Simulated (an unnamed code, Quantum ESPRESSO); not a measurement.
# Work function of K(110), 5 layers, one monolayer of H on top sites, part 2 of 6

How much energy does it take to lift an electron out of K(110), 5 layers, one monolayer of H on top sites, and how far do the settings matter?

Quantum ESPRESSO 7.5; plane-wave DFT, PBE, GBRV ultrasoft pseudopotentials; geometry and cross-check by the unnamed code with PAW datasets.

So far. Step 2 (Relaxation with the unnamed code): The relaxation lowers the energy by 3 meV an atom. Held were the atoms numbered 1, 2 and 3; the forces quoted are those on the free ones.

### Step 3. Ground state

The two faces differ, so the slab has a dipole. tefield with eamp = 0 and dipfield cancel the false field of the periodic images; the ramp (emaxpos, eopreg) must lie in the vacuum. pw.x drops all symmetry for this, which costs k-points.

Level of this step: plane-wave DFT, PBE, GBRV ultrasoft pseudopotentials (Quantum ESPRESSO 7.5).

scf.in reads:

```
&control
  prefix = 'scf'
  outdir = './out'
  pseudo_dir = './pseudo'
  calculation = 'scf'
  tprnfor = .true.
  tefield = .true.
  dipfield = .true.
/
&system
  ibrav = 0
  nat = 6
  ntyp = 2
  ecutwfc = 40
  ecutrho = 200
  occupations = 'smearing'
  smearing = 'mv'
  degauss = 0.02
  edir = 3
  emaxpos = 0.97
  eopreg = 0.04
  eamp = 0.0
/
&electrons
  conv_thr = 1e-07
  mixing_beta = 0.4
  electron_maxstep = 120
  mixing_mode = 'local-TF'
/
ATOMIC_SPECIES
  K   39.0983  k_pbe_v1.4.uspp.F.UPF
  H   1.0080  h_pbe_v1.4.uspp.F.UPF
CELL_PARAMETERS angstrom
  3.69816846560000 -2.61500000000000 0.00000000000000
  3.69816846560000 2.61500000000000 0.00000000000000
  0.00000000000000 0.00000000000000 33.79267386240000
ATOMIC_POSITIONS crystal
  K   0.000000000000 0.000000000000 0.245615367200
  K   0.500000000000 0.500000000000 0.355052355900
  K   0.000000000000 0.000000000000 0.464489344500
  K   0.500000000000 0.500000000000 0.576719511146
  K   0.000000000000 0.000000000000 0.693097093380
  H   0.000000000000 0.000000000000 0.759385580566
K_POINTS automatic
  6 6 1 0 0 0
```

Launch:

```console
OMP_NUM_THREADS=1 mpirun -n 4 pw.x -nk 2 -in scf.in > scf.out
```

The log of the run:

```text
Program PWSCF v.7.5 starts
[citation notice left out]

     Parallel version (MPI & OpenMP), running on       4 processor cores
     Number of MPI processes:                 4
     Threads/MPI process:                     1

     MPI processes distributed on     1 nodes
[...]
Current dimensions of program PWSCF are:
     Max number of different atomic species (ntypx) = 10
     Max number of k-points (npk) =  40000
     Max angular momentum in pseudopotentials (lmaxx) =  4
     Presently no symmetry can be used with electric field

     K-points division:     npool     =       2
     R & G space division:  proc/nbgrp/npool/nimage =       2
     Subspace diagonalization in iterative solution of the eigenvalue problem:
     a serial algorithm will be used

     Parallelization info
     --------------------
     sticks:   dense  smooth     PW     G-vecs:    dense   smooth      PW
     Min         552     437    130               105412    75297   12042
     Max         553     438    131               105431    75314   12053
     Sum        1105     875    261               210843   150611   24095

     Using Slab Decomposition

     bravais-lattice index     =            0
     lattice parameter (alat)  =       8.5592  a.u.
     unit-cell volume          =    4410.7002 (a.u.)^3
     number of atoms/cell      =            6
     number of atomic types    =            2
     number of electrons       =        46.00
     number of Kohn-Sham states=           28
     kinetic-energy cutoff     =      40.0000  Ry
     charge density cutoff     =     200.0000  Ry
     scf convergence threshold =      1.0E-07
     mixing beta               =       0.4000
     number of iterations used =            8  local-TF  mixing
     Exchange-correlation=  SLA  PW   PBX  PBC
                           (   1   4   3   4   0   0   0)

     celldm(1)=   8.559161  celldm(2)=   0.000000  celldm(3)=   0.000000
     celldm(4)=   0.000000  celldm(5)=   0.000000  celldm(6)=   0.000000

     crystal axes: (cart. coord. in units of alat)
               a(1) = (   0.816497  -0.577350   0.000000 )
               a(2) = (   0.816497   0.577350   0.000000 )
               a(3) = (   0.000000   0.000000   7.460883 )

     reciprocal axes: (cart. coord. in units 2 pi/alat)
               b(1) = (  0.612372 -0.866025  0.000000 )
               b(2) = (  0.612372  0.866025 -0.000000 )
               b(3) = ( -0.000000  0.000000  0.134032 )

     PseudoPot. # 1 for K  read from file:
     ./pseudo/k_pbe_v1.4.uspp.F.UPF
     Pseudo is Ultrasoft + core correction, Zval =  9.0
     Generated by new atomic code, or converted to UPF format
     Using radial grid of  841 points,  6 beta functions with:
                l(1) =   0
                l(2) =   0
                l(3) =   1
                l(4) =   1
                l(5) =   2
                l(6) =   2
     Q(r) pseudized with  6 coefficients,  rinner =    1.500   1.500   1.500
                                                       1.500   1.500

     PseudoPot. # 2 for H  read from file:
     ./pseudo/h_pbe_v1.4.uspp.F.UPF
     Pseudo is Ultrasoft, Zval =  1.0
     Generated by new atomic code, or converted to UPF format
     Using radial grid of  615 points,  2 beta functions with:
                l(1) =   0
                l(2) =   0
     Q(r) pseudized with  8 coefficients,  rinner =    0.700

     atomic species   valence    mass     pseudopotential
     K                 9.00    39.09830     K ( 1.00)
     H                 1.00     1.00800     H ( 1.00)

     No symmetry found

   Cartesian axes

     site n.     atom                  positions (alat units)
         1        K      tau(   1) = (   0.0000000   0.0000000   1.8325075  )
         2        K      tau(   2) = (   0.8164966   0.0000000   2.6490041  )
         3        K      tau(   3) = (   0.0000000   0.0000000   3.4655007  )
         4        K      tau(   4) = (   0.8164966   0.0000000   4.3028369  )
         5        K      tau(   5) = (   0.0000000   0.0000000   5.1711164  )
         6        H      tau(   6) = (   0.0000000   0.0000000   5.6656871  )

     number of k points=    20  Marzari-Vanderbilt smearing, width (Ry)=  0.0200
                       cart. coord. in units 2pi/alat
        k(    1) = (   0.0000000   0.0000000   0.0000000), wk =   0.0555556
        k(    2) = (   0.1020621   0.1443376   0.0000000), wk =   0.1111111
        k(    3) = (   0.2041241   0.2886751   0.0000000), wk =   0.1111111
        k(    4) = (  -0.3061862  -0.4330127   0.0000000), wk =   0.0555556
        k(    5) = (   0.1020621  -0.1443376   0.0000000), wk =   0.1111111
        k(    6) = (   0.2041241  -0.0000000   0.0000000), wk =   0.1111111
        k(    7) = (   0.3061862   0.1443376   0.0000000), wk =   0.1111111
        k(    8) = (  -0.2041241  -0.5773503   0.0000000), wk =   0.1111111
        k(    9) = (  -0.1020621  -0.4330127   0.0000000), wk =   0.1111111
        k(   10) = (   0.0000000  -0.2886751   0.0000000), wk =   0.1111111
[...]
k(   20) = (  -0.6123724   0.0000000   0.0000000), wk =   0.0555556

     Dense  grid:   210843 G-vectors     FFT dimensions: (  40,  40, 288)

     Smooth grid:   150611 G-vectors     FFT dimensions: (  36,  36, 270)

     Initial potential from superposition of free atoms

     starting charge      43.4829, renormalised to      46.0000

     negative rho (up, down):  1.696E-04 0.000E+00

     Adding external electric field

     Computed dipole along edir(3) :
        Dipole               -1.0807 Ry au,         -2.7468 Debye
        Dipole field         -0.0031 Ry au,

        Potential amp.        0.3775 Ry
        Total length         61.3045 bohr

     Starting wfcs are   41 randomized atomic wfcs

     Self-consistent Calculation

     iteration #  1     ecut=    40.00 Ry     beta= 0.40
     Davidson diagonalization with overlap
     ethr =  1.00E-02,  avg # of iterations =  4.1

     negative rho (up, down):  2.088E-02 0.000E+00

     Adding external electric field

     Computed dipole along edir(3) :
        Dipole               -0.9548 Ry au,         -2.4268 Debye
        Dipole field         -0.0027 Ry au,

        Potential amp.        0.3335 Ry
        Total length         61.3045 bohr

[...]
Dipole               -0.7827 Ry au,         -1.9894 Debye
[...]
total energy              =    -285.96860952 Ry
     estimated scf accuracy    <       0.99294441 Ry

     iteration # 14     ecut=    40.00 Ry     beta= 0.40
[...]
negative rho (up, down):  3.256E-02 0.000E+00

[...]
Dipole               -0.8428 Ry au,         -2.1421 Debye
[...]
total energy              =    -285.96405897 Ry
     estimated scf accuracy    <       0.56357336 Ry

[...]
iteration # 24     ecut=    40.00 Ry     beta= 0.40
[...]
negative rho (up, down):  1.471E-04 0.000E+00

[...]
Dipole               -0.8593 Ry au,         -2.1841 Debye
[...]
total energy              =    -285.96348802 Ry
     estimated scf accuracy    <       0.00029852 Ry

     iteration # 25     ecut=    40.00 Ry     beta= 0.40
[...]
negative rho (up, down):  9.840E-05 0.000E+00

[...]
Dipole               -0.8580 Ry au,         -2.1807 Debye
[...]
total energy              =    -285.96349008 Ry
     estimated scf accuracy    <       0.00004789 Ry

     iteration # 26     ecut=    40.00 Ry     beta= 0.40
[...]
negative rho (up, down):  1.064E-04 0.000E+00

[...]
Dipole               -0.8574 Ry au,         -2.1793 Debye
[...]
total energy              =    -285.96349062 Ry
     estimated scf accuracy    <       0.00001086 Ry

     iteration # 27     ecut=    40.00 Ry     beta= 0.40
[...]
negative rho (up, down):  1.124E-04 0.000E+00

[...]
Dipole               -0.8569 Ry au,         -2.1780 Debye
[...]
total energy              =    -285.96349087 Ry
     estimated scf accuracy    <       0.00000092 Ry

     iteration # 28     ecut=    40.00 Ry     beta= 0.40
[...]
negative rho (up, down):  1.231E-04 0.000E+00

[...]
Dipole               -0.8570 Ry au,         -2.1783 Debye
[...]
total energy              =    -285.96349135 Ry
     estimated scf accuracy    <       0.00000030 Ry

     iteration # 29     ecut=    40.00 Ry     beta= 0.40
[...]
negative rho (up, down):  1.316E-04 0.000E+00

[...]
Dipole               -0.8571 Ry au,         -2.1786 Debye
[...]
total energy              =    -285.96349137 Ry
     estimated scf accuracy    <       0.00000015 Ry

     iteration # 30     ecut=    40.00 Ry     beta= 0.40
[...]
negative rho (up, down):  1.062E-04 0.000E+00

[...]
Dipole               -0.8570 Ry au,         -2.1784 Debye
[...]
total energy              =    -285.96349135 Ry
     estimated scf accuracy    <       0.00000047 Ry

     iteration # 31     ecut=    40.00 Ry     beta= 0.40
[...]
negative rho (up, down):  9.020E-05 0.000E+00

[...]
Dipole               -0.8548 Ry au,         -2.1726 Debye
[...]
End of self-consistent calculation

          k = 0.0000 0.0000 0.0000 ( 18887 PWs)   bands (ev):

   -33.3784 -33.2349 -33.1850 -33.1825 -32.3554 -16.8705 -16.8198 -16.8145
   -16.7202 -16.6844 -16.6777 -16.6761 -16.6450 -16.6405 -16.6327 -16.6272
   -16.6269 -15.8801 -15.8711 -15.7445  -3.1400  -2.8251  -2.3429  -1.8121
    -1.3542  -0.7015  -0.0414   0.6900

          k = 0.1021 0.1443 0.0000 ( 18859 PWs)   bands (ev):

   -33.3779 -33.2343 -33.1843 -33.1820 -32.3548 -16.8688 -16.8310 -16.8173
   -16.7179 -16.6957 -16.6813 -16.6736 -16.6552 -16.6425 -16.6389 -16.6323
   -16.6300 -15.8899 -15.8749 -15.7429  -2.8796  -2.5722  -2.1070  -1.6260
    -1.1783  -0.5299   0.1546   0.8486

          k = 0.2041 0.2887 0.0000 ( 18865 PWs)   bands (ev):

   -33.3767 -33.2331 -33.1827 -33.1812 -32.3536 -16.8655 -16.8577 -16.8185
   -16.7224 -16.7138 -16.6842 -16.6782 -16.6768 -16.6571 -16.6448 -16.6329
   -16.6312 -15.9158 -15.8766 -15.7399  -2.1342  -1.8587  -1.5069  -1.1757
    -0.6410  -0.0131   0.3121   0.5472

          k =-0.3062-0.4330 0.0000 ( 18898 PWs)   bands (ev):

   -33.3761 -33.2325 -33.1819 -33.1809 -32.3530 -16.8712 -16.8639 -16.8189
   -16.7358 -16.7135 -16.6913 -16.6868 -16.6829 -16.6526 -16.6518 -16.6325
   -16.6316 -15.9291 -15.8770 -15.7384  -1.3045  -1.0035  -0.9836  -0.7654
    -0.6910  -0.2691  -0.2258   0.2492

          k = 0.1021-0.1443 0.0000 ( 18859 PWs)   bands (ev):

   -33.3779 -33.2343 -33.1843 -33.1820 -32.3548 -16.8688 -16.8310 -16.8173
   -16.7179 -16.6957 -16.6813 -16.6736 -16.6552 -16.6426 -16.6389 -16.6323
   -16.6300 -15.8899 -15.8749 -15.7429  -2.8796  -2.5722  -2.1070  -1.6260
    -1.1783  -0.5299   0.1546   0.8487

          k = 0.2041-0.0000 0.0000 ( 18874 PWs)   bands (ev):

   -33.3774 -33.2338 -33.1839 -33.1815 -32.3543 -16.8679 -16.8306 -16.8264
   -16.7170 -16.6940 -16.6910 -16.6730 -16.6518 -16.6440 -16.6434 -16.6390
   -16.6381 -15.8871 -15.8867 -15.7419  -2.7937  -2.4883  -2.0293  -1.5648
    -1.1197  -0.4758   0.2211   0.9167

[...]
the Fermi energy is    -1.0438 ev

!    total energy              =    -285.96349125 Ry
     estimated scf accuracy    <       0.00000009 Ry
     smearing contrib. (-TS)   =      -0.00107111 Ry
     internal energy E=F+TS    =    -285.96242014 Ry

     The total energy is F=E-TS. E is the sum of the following terms:
     one-electron contribution =    -970.50602871 Ry
     hartree contribution      =     483.04833401 Ry
     xc contribution           =     -45.46563876 Ry
     ewald contribution        =     246.95883165 Ry
     electric field correction =       0.00208168 Ry

     convergence has been achieved in  31 iterations

     negative rho (up, down):  9.020E-05 0.000E+00

     Forces acting on atoms (cartesian axes, Ry/au):

     atom    1 type  1   force =     0.00000070    0.00001092   -0.00020697
     atom    2 type  1   force =     0.00002194   -0.00002279   -0.00008615
     atom    3 type  1   force =     0.00002295    0.00002385    0.00063335
     atom    4 type  1   force =    -0.00005728    0.00002503   -0.00005385
     atom    5 type  1   force =     0.00001111   -0.00003061    0.00004587
     atom    6 type  2   force =     0.00000058   -0.00000640   -0.00033224

     Total force =     0.000758     Total SCF correction =     0.000730
     SCF correction compared to forces is large: reduce conv_thr to get better values

[...]
=------------------------------------------------------------------------------=
   JOB DONE.
=------------------------------------------------------------------------------=
[key lines of the parts left out:]
Dipole field         -0.0024 Ry au,
```

Read from the output:

```
free energy             : -3890.7315 eV
Fermi energy            : -1.044 eV
dipole along the normal : -0.4523 e·Å
```

The run needed 31 iterations to bring the estimated error under 1e-07 Ry; the largest force on any atom, held or free, is 0.02 eV/Å.

### Step 4. Potential by pp.x

The vacuum level is read from the electrostatic potential (plot_num = 11), averaged over planes.

pot.in reads:

```
&inputpp
  prefix = 'scf'
  outdir = './out'
  filplot = 'pot.dat'
  plot_num = 11
/
```

Launch:

```console
OMP_NUM_THREADS=1 mpirun -n 4 pp.x -in pot.in > pot.out
```

The log of the run:

```text
[banner, memory and clock lines left out]
Program POST-PROC v.7.5 starts

          URL

     ./out/scf.save/

     IMPORTANT: XC functional enforced from input :
     Exchange-correlation= PBE
                           (   1   4   3   4   0   0   0)
     Any further DFT definition will be discarded
     Please, verify this is what you really want

     negative rho (up, down):  9.020E-05 0.000E+00

     Adding external electric field

     Computed dipole along edir(3) :
        Dipole               -0.8548 Ry au,         -2.1726 Debye
        Dipole field         -0.0024 Ry au,

        Potential amp.        0.2986 Ry
        Total length         61.3045 bohr

     Calling punch_plot, plot_num =  11

     Adding external electric field

     Computed dipole along edir(3) :
        Dipole               -0.8548 Ry au,         -2.1726 Debye
        Dipole field         -0.0024 Ry au,

        Potential amp.        0.2986 Ry
        Total length         61.3045 bohr

     Writing data to file  pot.dat
     Message from routine chdens:
     namelist plot not found or invalid, exiting
```

This step gave:

```
work function of the upper face                                       : 6.624 eV
slope of the potential above                                          : 2.31e-5 eV/Å
upper vacuum line continued to the top atoms, over the Fermi level    : 6.624 eV
work function of the lower face                                       : 2.390 eV
slope of the potential below                                          : -0.003136 eV/Å
lower vacuum line continued to the bottom atoms, over the Fermi level : 2.372 eV
```

Electrostatic potential energy of an electron, with the sawtooth; zero at the Fermi level. Potential energy, planar mean against z:

```tsv
z (Å)	potential energy, planar mean (eV)
0	3.45
1	2.39
2	2.39
3	2.39
4	2.38
5	2.32
6	2.05
7	0.983
8	-5.86
9	-1.07
10	1.78
11	0.504
12	-7.76
13	0.558
14	1.77
15	-1.09
16	-5.66
17	1.33
18	1.59
19	-3.33
20	-3.05
21	1.67
22	1.47
23	-4.22
24	-1.64
25	4.18
26	5.52
27	6.55
28	6.62
29	6.62
30	6.62
31	6.62
32	6.62
33	5.93
```

Electrostatic potential energy in the ca plane at fractional y = 0.000, with atoms of K and H within 0.2 Å of it. With pseudopotentials it is smooth inside the atoms' cores, unlike the true potential.

Values in eV, 7 rows by 16 columns, each cell a mean:
```
 -5   2   2   2   2   0 -16 -18   0  -3   6   7   7   7   7   7
  0   2   2   2   2   1  -4  -4   3   6   7   7   7   7   7   7
  2   2   2   2   2   2   1   1   4   6   7   7   7   7   7   7
  2   2   2   2   2   2   1   2   4   6   6   7   7   7   7   7
  1   2   2   2   2   2   0   0   4   6   7   7   7   7   7   7
 -2   2   2   2   2   1  -8  -9   3   5   7   7   7   7   7   7
 -7   2   2   2   2   0 -18 -19  -1  -9   6   7   7   7   7   7
```
Columns run along c (16.0 Å, from fractional 0.49 to 0.96 of the cell; values clipped at the 3rd and 97th percentile), rows up along a (4.5 Å). Atoms in or near the plane, at fractional coordinates: K at (0.69, 0.00), H at (0.76, 0.00).

The vacuum is flat to 3.1 meV/Å, so its level is well defined. Inside the slab the curve depends on the local part of the pseudopotentials; only the vacuum level has a meaning of its own.

### Step 5. Planar and running averages

average.x takes the planar mean and smooths it over a window of one repeat.

avg.in reads:

```
1
pot.dat
1.0
366
3
6.9885255627
```

Launch:

```console
OMP_NUM_THREADS=1 average.x < avg.in > avg.out
```

The log of the run:

```text
[banner, memory and clock lines left out]
Program AVERAGE v.7.5 starts

          URL

     Reading header from file  pot.dat
     Reading data from file  pot.dat
     Output written to file avg.dat

[...]
```

Read from the output:

```
average.x's running mean inside the slab, on the run's own zero                  : -2.263 eV
mean potential by an exact Fourier window inside the slab, on the run's own zero : -2.263 eV
```

Electrostatic potential energy of an electron, with the sawtooth; zero at the Fermi level; window 3.6982 Å. The potential energy by z:

```tsv
z (Å)	planar mean (eV)	running mean (eV)
0	3.45	4.12
1	2.39	2.99
2	2.39	2.41
3	2.39	2.38
4	2.38	2.35
5	2.32	2.18
6	2.05	1.43
7	0.986	-0.849
8	-5.87	-1.34
9	-1.06	-1.30
10	1.78	-1.23
11	0.510	-1.23
12	-7.82	-1.23
13	0.561	-1.22
14	1.77	-1.21
15	-1.09	-1.22
16	-5.67	-1.22
17	1.33	-1.12
18	1.60	-1.07
19	-3.33	-1.23
20	-3.04	-1.21
21	1.67	-0.876
22	1.48	-0.914
23	-4.22	-0.865
24	-1.61	-0.115
25	4.18	1.90
26	5.53	5.05
27	6.55	6.09
28	6.62	6.55
29	6.62	6.62
30	6.62	6.62
31	6.62	6.62
32	6.62	6.14
33	5.93	5.03
```

Where the running mean is not flat inside, average.x's window, rounded to the grid, doesn't match the spacings there.

(Continued in part 3 of 6.)

[Logs are printed without paths, hosts, clocks, repeated set-up lines and the standing remarks that a program may print on its own settings, such as how far it seeks lower states.]

[Hosts, paths, dates, database ids (printed as entryN), source tags and the programs' standing remarks are cut or masked in the printed files.]

[Maps of the electrostatic potential energy from the unnamed code leave out the sawtooth potential of an applied field or a dipole correction, so their vacuum need not be flat; planar profiles and work functions include it.]
